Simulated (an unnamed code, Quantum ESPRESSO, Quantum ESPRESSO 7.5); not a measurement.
## honeycomb GaP, 1 layer: biaxial strain by an ASE script

Aim: band edges, gap and stiffness of honeycomb GaP, 1 layer under biaxial strain.

Main program and level: Quantum ESPRESSO 7.5; plane-wave DFT, PBE, GBRV ultrasoft pseudopotentials (geometry by the unnamed code with PAW datasets; geometry under PBE).

### Step 1. Set-up

The cell holds 2 atoms: 1 P and 1 Ga. Its edges and angles: a = 3.900 Å, b = 3.900 Å, c = 15.400 Å, α = 90.0°, β = 90.0°, γ = 120.0°. It derives from GaP. Vacuum lies along c.

This sheet is a model structure: its symmetry is held, and its stability is not tested here.

### Step 2. Relaxation with the unnamed code

A relaxation in the unnamed code fixes the structure of this slab for the runs on it.

input.yaml

```yaml
crystal:
  lattice:
    - [3.9, 0.0, 0.0]
    - [-1.95, 3.3774990748, 0.0]
    - [0.0, 0.0, 15.4]
  atoms:
    - { symbol: P, position: [0.6666666667, 0.3333333333, 0.487012987] }
    - { symbol: Ga, position: [0.3333333333, 0.6666666667, 0.512987013] }
kpoints:
  mp_grid: { grid: [12, 12, 1] }
hamiltonian:
  xc: pbe
scf:
  occupations: { method: fermi_dirac, width: 0.05 }
  convergence: { dr2_threshold: 1.0e-08 }
efield:
  axis: 3
  dipole_correction: true
  ramp_position: 0.97
  ramp_width: 0.04
relax:
  f_tol: 0.01
  cell: { fix: [c, alpha, beta] }
output:
  write_potential: true
  write_density: true
  volumetric_format: npy
```

Run with:

```console
dft run input.yaml --threads 2 --pin off --max-ram 4096MiB --backend cpu --events-out ev --progress --plain --runs-dir out
```

Numbers of over 12 decimals in the logs are rounded to 6 here.

What it wrote:

```text
Warning: relax.cell: scf.convergence.dr2_threshold = 1e-8 eV is looser than the 2e-10 eV advised for a relaxation that steers and ends on the stress (1e-10 eV for each atom of the cell: 2). What an SCF threshold leaves in a stress goes as its square root, and in the free energy as the threshold itself, and one threshold admits the most on a small cell: [figures from the program's tests cut] Set scf.convergence.dr2_threshold to 2e-10 eV or tighter. The threshold is an SCF's pass mark: one that does not reach it within its budget of iterations ends unconverged, or closes short of it on a stop that the run arms, and scf.convergence.dr2_threshold's page says what that costs each kind of run
Engine: dft, x86_64-unknown-linux-gnu
Pseudopotentials: kind: paw
Pseudopotential: P, paw, valence charge 5, recommended cutoff 420 eV (normal), P.paw
Pseudopotential: Ga, paw, valence charge 13, recommended cutoff 420 eV (normal), Ga.paw
Functional definition: PBE
  parameter kappa = 0.804
  parameter beta = 0.066725
  exchange = pbe_x(kappa = kappa, mu = beta*pi^2/3)
  correlation = pbe_c(beta = beta)
Crystal: 2 atoms, lattice volume = 202.853 Å³
Basis set: ecut = 420 eV, 4023 PW (Γ), exchange–correlation on 54×54×216 points (8 copies of the dense FFT grid, shifted against one another)
Bands: 13, of which v1, the nominal top of the filled ones, is band 9 counted from 1 (8 counted from 0)
Symmetry: 6 space group operations
Space group: P3m1 (ITA 156), of the structure as read, at distance tolerance 5.9e-5 Å
k-points: 19 of 144 (time reversal used)
Non-local potential: P, projectors of the file, l = 0: 2, l = 1: 2, l = 2: 2
Non-local potential: Ga, projectors of the file, l = 0: 2, l = 1: 2, l = 2: 3, l = 3: 1
PAW form: soft (Blöchl's): semilocal exchange-correlation on the pseudo side does not see the compensation charge
PAW one-centre angular grid: P, 110 points (default); XC on 64 Gauss nodes
PAW one-centre angular grid: Ga, 590 points (default); XC on 64 Gauss nodes
Initial density: superposition of atomic densities (neutral atoms: chi_scale 0, normalization atom), corrected by the library's trained network
Initial wavefunctions: pseudopotential atomic-orbital guess
Functional: x = pbe(κ = 0.804, μ = 0.219515), c = pbe(β = 0.066725)
SCF iter   1: F=—  HF=-4538.690936 eV  |F-HF|=—  |Δ(HF+E_count)|=         —  Δρ=1.71e-3  dr2=9.78e-3  ethr=1.77e-3  p=0.063 e·Å  D=5.60e-2 V/Å  ΔV_dip=-0.86 eV  dr2_dipole=2.46e-4  V_vac-E_F(+/−)=3.94/4.81 eV  ⟨swp⟩=7.6  Hψ=1833  notcnv=0
efield: sawtooth ramp at fractional position 0.9700 (set: `efield.ramp_position`, or a place that a band, a saddle search or an elastic batch's reference lends), width 0.0400; the density the first Hamiltonian is built on has a dipole p = 0.063 e·Å; the dipole correction subtracts the counter field D = 5.60e-2 V/Å, which shifts the + side's vacuum level by -0.86 eV against the − side's; the planar-averaged density in the ramp window peaks in size at 6.9e-5 e/Å³
preconditioner: auto → none  [insulator: Δε(μ)=1.603 eV  Ē_g=14.678 eV  σ=0.050 eV  W_gap=1.00  n_scr=8 (ndim 8)  ℏωp=11.1 eV  f_vac=0.703  D(μ)=0.00/eV (n_scr^D=0)  ε∞_Penn≈1.6]
SCF iter   2: F=—  HF=-4538.690113 eV  |F-HF|=—  |Δ(HF+E_count)|=   8.23e-4  Δρ=8.46e-4  dr2=4.43e-3  ethr=5.44e-5  p=0.051 e·Å  D=4.55e-2 V/Å  ΔV_dip=-0.70 eV  dr2_dipole=6.53e-4  V_vac-E_F(+/−)=4.10/4.80 eV  ⟨swp⟩=2.9  Hψ=654  notcnv=0
SCF iter   3: F=—  HF=-4538.689914 eV  |F-HF|=—  |Δ(HF+E_count)|=   2.00e-4  Δρ=4.81e-4  dr2=1.76e-3  ethr=2.46e-5  p=0.065 e·Å  D=5.79e-2 V/Å  ΔV_dip=-0.89 eV  dr2_dipole=3.28e-4  V_vac-E_F(+/−)=4.01/4.90 eV  ⟨swp⟩=3.4  Hψ=532  notcnv=0
SCF iter   4: F=—  HF=-4538.689845 eV  |F-HF|=—  |Δ(HF+E_count)|=   6.88e-5  Δρ=2.25e-4  dr2=1.84e-4  ethr=9.79e-6  p=0.060 e·Å  D=5.34e-2 V/Å  ΔV_dip=-0.82 eV  dr2_dipole=1.28e-5  V_vac-E_F(+/−)=4.06/4.88 eV  ⟨swp⟩=2.1  Hψ=361  notcnv=0
SCF iter   5: F=—  HF=-4538.689926 eV  |F-HF|=—  |Δ(HF+E_count)|=   8.09e-5  Δρ=8.32e-5  dr2=2.13e-5  ethr=1.02e-6  p=0.059 e·Å  D=5.28e-2 V/Å  ΔV_dip=-0.81 eV  dr2_dipole=1.90e-6  V_vac-E_F(+/−)=4.08/4.89 eV  ⟨swp⟩=2.7  Hψ=476  notcnv=0
SCF iter   6: F=—  HF=-4538.689962 eV  |F-HF|=—  |Δ(HF+E_count)|=   3.60e-5  Δρ=1.66e-5  dr2=5.69e-7  ethr=1.18e-7  p=0.059 e·Å  D=5.24e-2 V/Å  ΔV_dip=-0.81 eV  dr2_dipole=1.38e-8  V_vac-E_F(+/−)=4.09/4.89 eV  ⟨swp⟩=2.1  Hψ=342  notcnv=0
SCF iter   7: F=—  HF=-4538.689980 eV  |F-HF|=—  |Δ(HF+E_count)|=   1.83e-5  Δρ=3.88e-6  dr2=2.33e-8  ethr=3.16e-9  p=0.059 e·Å  D=5.24e-2 V/Å  ΔV_dip=-0.81 eV  dr2_dipole=3.84e-10  V_vac-E_F(+/−)=4.09/4.89 eV  ⟨swp⟩=3.3  Hψ=512  notcnv=0
SCF iter   8: F=-4538.689980 eV  HF=-4538.689980 eV  |F-HF|=9.64e-9  |Δ(HF+E_count)|=   5.04e-9  Δρ=1.01e-6  dr2=1.15e-9  ethr=5.56e-11  p=0.059 e·Å  D=5.24e-2 V/Å  ΔV_dip=-0.81 eV  dr2_dipole=1.00e-12  V_vac-E_F(+/−)=4.09/4.89 eV  ⟨swp⟩=9.1  Hψ=1488  notcnv=0
SCF 1 converged in 8 iterations: F = -4538.689980 eV  dr2 = 1.15e-9
  greatest PAW one-centre occupation: 0.995 electrons in one spin orbital (limit 2), on the Ga atom at site 1 (counted from 0), in its partial waves of l = 2
relax step   1: F+E_penalty+E_count = -4538.68998035 eV  Δ(F+E_penalty+E_count) = +0.000e0 eV  max|allowed force component| = 2.706e-2 eV/Å  Δτ_max = 0.0000 Å  P = -0.051 GPa  Ω = 202.853 Å³  fix = [c, alpha, beta]  reactions: c -0.008 GPa  (8 SCF iters, accepted)
Crystal: 2 atoms, lattice volume = 202.676 Å³
Initial density: handed on by an earlier stage of this run
Initial wavefunctions: those handed on with the density
iter 1 solved again at ethr=6.07e-8 eV; its pass at ethr=3.10e-3 eV (dr2=1.09e-5 eV) is discarded
SCF iter   1: F=—  HF=-4538.690126 eV  |F-HF|=—  |Δ(HF+E_count)|=         —  Δρ=8.07e-5  dr2=1.19e-5  ethr=6.07e-8  p=0.059 e·Å  D=5.24e-2 V/Å  ΔV_dip=-0.81 eV  dr2_dipole=5.98e-7  V_vac-E_F(+/−)=4.09/4.89 eV  ⟨swp⟩=3.3  Hψ=1852  notcnv=0
efield: sawtooth ramp at fractional position 0.9700 (set: `efield.ramp_position`, or a place that a band, a saddle search or an elastic batch's reference lends), width 0.0400; the density the first Hamiltonian is built on has a dipole p = 0.059 e·Å; the dipole correction subtracts the counter field D = 5.24e-2 V/Å, which shifts the + side's vacuum level by -0.81 eV against the − side's; the planar-averaged density in the ramp window peaks in size at 5.8e-6 e/Å³
preconditioner: auto → none  [insulator: Δε(μ)=1.652 eV  Ē_g=14.653 eV  σ=0.050 eV  W_gap=1.00  n_scr=8 (ndim 8)  ℏωp=11.1 eV  f_vac=0.701  D(μ)=0.00/eV (n_scr^D=0)  ε∞_Penn≈1.6]
[...]
SCF iter   1: F=—  HF=-4538.690278 eV  |F-HF|=—  |Δ(HF+E_count)|=         —  Δρ=2.10e-4  dr2=6.80e-5  ethr=3.68e-7  p=0.058 e·Å  D=5.19e-2 V/Å  ΔV_dip=-0.80 eV  dr2_dipole=8.25e-6  V_vac-E_F(+/−)=4.09/4.89 eV  ⟨swp⟩=3.4  Hψ=1813  notcnv=0
efield: sawtooth ramp at fractional position 0.9700 (set: `efield.ramp_position`, or a place that a band, a saddle search or an elastic batch's reference lends), width 0.0400; the density the first Hamiltonian is built on has a dipole p = 0.058 e·Å; the dipole correction subtracts the counter field D = 5.19e-2 V/Å, which shifts the + side's vacuum level by -0.80 eV against the − side's; the planar-averaged density in the ramp window peaks in size at 5.7e-6 e/Å³
preconditioner: auto → none  [insulator: Δε(μ)=1.639 eV  Ē_g=14.664 eV  σ=0.050 eV  W_gap=1.00  n_scr=8 (ndim 8)  ℏωp=11.1 eV  f_vac=0.701  D(μ)=0.00/eV (n_scr^D=0)  ε∞_Penn≈1.6]
SCF iter   2: F=—  HF=-4538.690272 eV  |F-HF|=—  |Δ(HF+E_count)|=   6.09e-6  Δρ=1.05e-4  dr2=2.87e-5  ethr=3.68e-7  p=0.056 e·Å  D=5.00e-2 V/Å  ΔV_dip=-0.77 eV  dr2_dipole=3.99e-6  V_vac-E_F(+/−)=4.11/4.88 eV  ⟨swp⟩=2.4  Hψ=358  notcnv=0
SCF iter   3: F=—  HF=-4538.690269 eV  |F-HF|=—  |Δ(HF+E_count)|=   3.32e-6  Δρ=6.19e-5  dr2=1.17e-5  ethr=1.60e-7  p=0.057 e·Å  D=5.10e-2 V/Å  ΔV_dip=-0.79 eV  dr2_dipole=2.53e-6  V_vac-E_F(+/−)=4.10/4.88 eV  ⟨swp⟩=2.9  Hψ=420  notcnv=0
SCF iter   4: F=—  HF=-4538.690266 eV  |F-HF|=—  |Δ(HF+E_count)|=   2.74e-6  Δρ=3.01e-5  dr2=1.26e-6  ethr=6.49e-8  p=0.057 e·Å  D=5.06e-2 V/Å  ΔV_dip=-0.78 eV  dr2_dipole=1.68e-7  V_vac-E_F(+/−)=4.10/4.88 eV  ⟨swp⟩=2.0  Hψ=285  notcnv=0
SCF iter   5: F=—  HF=-4538.690282 eV  |F-HF|=—  |Δ(HF+E_count)|=   1.63e-5  Δρ=9.36e-6  dr2=1.16e-7  ethr=7.00e-9  p=0.057 e·Å  D=5.05e-2 V/Å  ΔV_dip=-0.78 eV  dr2_dipole=1.40e-8  V_vac-E_F(+/−)=4.10/4.88 eV  ⟨swp⟩=2.9  Hψ=417  notcnv=0
SCF iter   6: F=-4538.690282 eV  HF=-4538.690282 eV  |F-HF|=4.04e-10  |Δ(HF+E_count)|=   2.68e-8  Δρ=1.79e-6  dr2=3.97e-9  ethr=5.56e-11  p=0.056 e·Å  D=5.04e-2 V/Å  ΔV_dip=-0.78 eV  dr2_dipole=1.85e-10  V_vac-E_F(+/−)=4.10/4.88 eV  ⟨swp⟩=8.9  Hψ=1828  notcnv=0
SCF 3 converged in 6 iterations: F = -4538.690282 eV  dr2 = 3.97e-9
relax step   3: F+E_penalty+E_count = -4538.69028210 eV  Δ(F+E_penalty+E_count) = -1.348e-4 eV  max|allowed force component| = 5.154e-4 eV/Å  Δτ_max = 0.0064 Å  P = -0.002 GPa  Ω = 202.604 Å³  energy of the carried Pulay correction = +1.187e-5 eV  fix = [c, alpha, beta]  reactions: c +0.000 GPa  (6 SCF iters, accepted)
Initial wavefunctions: pseudopotential atomic-orbital guess (no wavefunctions were taken with the density)
iter 1 solved again at ethr=8.90e-7 eV; its pass at ethr=3.10e-3 eV (dr2=1.60e-4 eV) is discarded
SCF iter   1: F=—  HF=-4538.690246 eV  |F-HF|=—  |Δ(HF+E_count)|=         —  Δρ=2.13e-6  dr2=5.59e-9  ethr=8.90e-7  p=0.056 e·Å  D=5.04e-2 V/Å  ΔV_dip=-0.78 eV  dr2_dipole=1.84e-10  V_vac-E_F(+/−)=4.10/4.88 eV  ⟨swp⟩=3.9  Hψ=2567  notcnv=0
efield: sawtooth ramp at fractional position 0.9700 (set: `efield.ramp_position`, or a place that a band, a saddle search or an elastic batch's reference lends), width 0.0400; the density the first Hamiltonian is built on has a dipole p = 0.056 e·Å; the dipole correction subtracts the counter field D = 5.04e-2 V/Å, which shifts the + side's vacuum level by -0.78 eV against the − side's; the planar-averaged density in the ramp window peaks in size at 5.7e-6 e/Å³
eigensolver tolerance schedule: the retry pair's looser diagonalisation over-reported the residual by 28656.46 of it (diagonalisation noise at an unbounded share of the residual, at the tolerance the schedule requests for it); recorded, not acted on — ethr = c·dr2/N_el stays at c = 1.0e-1
preconditioner: auto → none  [insulator: Δε(μ)=1.637 eV  Ē_g=14.669 eV  σ=0.050 eV  W_gap=1.00  n_scr=8 (ndim 8)  ℏωp=11.1 eV  f_vac=0.701  D(μ)=0.00/eV (n_scr^D=0)  ε∞_Penn≈1.6]
SCF iter   2: F=—  HF=-4538.690270 eV  |F-HF|=—  |Δ(HF+E_count)|=   2.36e-5  Δρ=1.02e-6  dr2=1.85e-9  ethr=3.10e-11  p=0.056 e·Å  D=5.04e-2 V/Å  ΔV_dip=-0.78 eV  dr2_dipole=1.76e-10  V_vac-E_F(+/−)=4.10/4.88 eV  ⟨swp⟩=13.7  Hψ=2128  notcnv=0
SCF iter   3: F=-4538.690270 eV  HF=-4538.690270 eV  |F-HF|=4.38e-10  |Δ(HF+E_count)|=  6.25e-10  Δρ=6.15e-7  dr2=9.98e-10  ethr=1.03e-11  p=0.056 e·Å  D=5.04e-2 V/Å  ΔV_dip=-0.78 eV  dr2_dipole=1.63e-10  V_vac-E_F(+/−)=4.10/4.88 eV  ⟨swp⟩=6.2  Hψ=1453  notcnv=0
SCF 4 converged in 3 iterations: F = -4538.690270 eV  dr2 = 9.98e-10
relax step   4: F+E_penalty+E_count = -4538.69026973 eV  Δ(F+E_penalty+E_count) = +1.237e-5 eV  max|allowed force component| = 5.233e-4 eV/Å  Δτ_max = 0.0000 Å  P = -0.002 GPa  Ω = 202.604 Å³  fix = [c, alpha, beta]  reactions: c -0.000 GPa  stress off target by 2.25e-3 GPa on what of the cell is left free  SCF on the basis re-selected at this cell (its energy is not comparable with the rows above)  (3 SCF iters)
basis re-selected at this cell: Δ(F+E_penalty+E_count) = +1.237e-5 eV, ΔP = -0.000 GPa vs the last step (what re-selecting the basis moved, of the pressure what is left beyond the Pulay correction that the steps carried, after the strain that the cell walked since its last selection, with what the two solves' SCF thresholds leave and, on support functions, any second-order correction that the steps lacked; it is no m [...]
SCF converged after 3 iterations
Free energy (F): -4538.690270 eV
Harris-Foulkes:  -4538.690270 eV  (|F-HF|=4.38e-10)
Internal energy: -4538.690270 eV  (E = F + TS)
E sigma→0 (E₀):  -4538.690270 eV
Fermi energy:    -2.089421 eV
Dipole field:    D = 0.050425 V/Å  (p = 0.056459 e·Å, saw-weighted, corrected)
Work function:   Φ+ = 4.1048 eV   Φ− = 4.8814 eV
Levels:          The Fermi level and band energies are counted from a zero that moves with the ramp; work functions are not
--- Per-component energies (eV) ---
  E_band       = -232.045322
  E_kinetic    = 183.908804
  E_local      = -6562.318986  (includes V_loc(G=0)·N_el)
  E_nonlocal   = 457.987294
  E_hartree    = 3111.357621
  E_xc         = -129.412212
  E_vxc        = -117.010404  (∫ρ·V_xc dr)
  E_paw        = -2557.248041  (= ΣΔE_a)
  E_vpaw       = -417.113018  (= ΣTr[D̂ρ^β])
  E_aug_tail   = -0.000111  (compensation charges beyond the density's cutoff)
  E_efield     = 0.001423  (sawtooth field / dipole correction)
  E_vefield    = -0.214154  (∫n·V_field dr)
  E_ewald      = 957.033939
  E_smearing   = -0.000000  (= −TS)
  E_closure    = -0.000000  (closes the sum)
  Σ components = -4538.690270   (vs F -4538.690270, Δ=0.00e0)
--- Forces (eV/Å), atoms counted from 1 ---
  atom   1  P      0.00000000     0.00000000     0.00053450
  atom   2  Ga     0.00000000    -0.00000000    -0.00051209
  max |Σ_I F_I| component: 2.24e-5 eV/Å
--- Stress (GPa, compression-positive) ---
       -0.002248       0.000000      -0.000000
        0.000000      -0.002248      -0.000000
        0.000000      -0.000000      -0.000091
  P = ⅓ Tr σ = -0.0015 GPa (-0.015 kbar)
--- Band table (eV; the first three rows and the last of 19) ---
  k-point 0: bands = [... 5 lower, -13.9350, -5.2025, -3.4099, -3.4099, -1.2979, 0.8653, 1.8951, 1.8951]
  k-point 1: bands = [... 5 lower, -13.8643, -5.1738, -4.0889, -3.5476, -0.7119, 0.9471, 1.8372, 2.1806]
  k-point 2: bands = [... 5 lower, -13.6548, -5.6089, -4.6878, -3.8771, -0.1351, 1.0463, 2.1593, 2.6864]
  k-point 18: bands = [... 5 lower, -11.9033, -9.1214, -6.5234, -2.9351, -0.7454, 2.8183, 3.2032, 4.7091]
--- Relaxed structure (3 steps of the walk, 3 accepted, 1 SCFs on fresh bases) ---
  F+E_penalty+E_count = -4538.69026973 eV   max|allowed force component| = 5.233e-4 eV/Å   (the final SCF, on the basis selected at the relaxed cell)
  cell:  # Å, volume = 202.6043 Å³
    - [3.897613, 0, 0]
    - [-1.948806, 3.375432, 0]
    - [0, 0, 15.4]
  atoms:
    - { symbol: P, position: [0.666667, 0.333333, 0.487569] }
    - { symbol: Ga, position: [0.333333, 0.666667, 0.512431] }
```

It took 5.5 s on 2 threads of Intel Xeon 6975P-C (Granite Rapids), shared host; peak memory 0.47 GiB.

Relaxation path:

```
step  energy less that of the first step (eV)  largest force component (eV/Å)  pressure (GPa)  volume (Å³)
   1                                   0.0000                          0.0271           -0.05       202.85
   2                                  -0.0002                          0.0188           -0.03       202.68
   3                                  -0.0003                          0.0005            0.00       202.60
  4*                                  -0.0003                          0.0005            0.00       202.60
```

Relaxation steps marked * repeat the geometry before them on a plane-wave basis chosen anew for their cell, so energy and pressure can jump there.

Forces are held to the 6 operations that the run works with; a distortion that breaks them can't arise in this run.

```
cell as run  before  after  change
      a (Å)   3.900  3.898  -0.1 %
      b (Å)   3.900  3.898  -0.1 %
```

Final coordinates:

```xyz
2
Lattice="3.8976 0.0000 0.0000 -1.9488 3.3754 0.0000 0.0000 0.0000 15.4000" Properties=species:S:1:pos:R:3
P     1.9488    1.1251    7.5086
Ga    0.0000    2.2503    7.8914
```

Numbers from this step:

```
free energy                                                      : -4538.6903 eV
Fermi energy                                                     : -2.089 eV
gap by band count                                                : 1.637 eV
symmetry operations                                              : 6
dipole along the normal                                          : 0.05646 e·Å
vacuum level at the upper face over a Fermi level inside the gap : 4.105 eV
vacuum level at the lower face over a Fermi level inside the gap : 4.881 eV
```

[end of part 1 of 2]

[Logs are printed without paths, hosts, clocks, repeated set-up lines and the standing remarks that a program may print on its own settings, such as how far it seeks lower states.]

[Hosts, paths, dates, database ids (printed as entryN), source tags and the programs' standing remarks are cut or masked in the printed files.]

[Maps of the electrostatic potential energy from the unnamed code leave out the sawtooth potential of an applied field or a dipole correction, so their vacuum need not be flat; planar profiles and work functions include it.]
